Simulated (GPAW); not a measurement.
Records of electronic-structure calculations.

```xyz
5
Lattice="3.231 0.000 0.000 -1.615 2.798 0.000 0.000 0.000 23.549" Properties=species:S:1:pos:R:3 subject="Ti2CCl2 MXene monolayer: work function by functional and basis" method="GPAW, PAW setups; slab in vacuum (and 2 further levels or steps)" program="GPAW 26.7.0" settings_of_one_run="mode pw, cutoff 500 eV, PBE, k mesh (12, 12), fermi-dirac smearing, smearing width 0.05 eV, nbands 160, dipole on, probe 6.8 Å, vac 9 Å" cost="9 runs, 42 min in all on 1 thread of Intel Xeon Platinum 8259CL at 2.50GHz (Skylake/Cascade Lake), shared host (the runs of this entry)" notes="This run has no spin polarisation, although Ti can carry a moment. The runs had no spin polarisation, so a magnetic state, which thin layers of d-metal atoms can have, wasn’t tested. The layer’s cell and atoms come from the relaxation; spin-orbit coupling and temperature are left out." work_function_both_faces="4.62 eV" dipole_along_the_normal="-1.0e-4 e Å"
Cl    0.000    1.865    9.000
Ti    1.615    0.933   10.684
C     0.000    0.000   11.774
Ti    0.000    1.865   12.865
Cl    1.615    0.933   14.549
```

[Logs are printed without paths, hosts, clocks, repeated set-up lines and the standing remarks that a program may print on its own settings, such as how far it seeks lower states.]

[Hosts, paths, dates, database ids (printed as entryN), source tags and the programs' standing remarks are cut or masked in the printed files.]
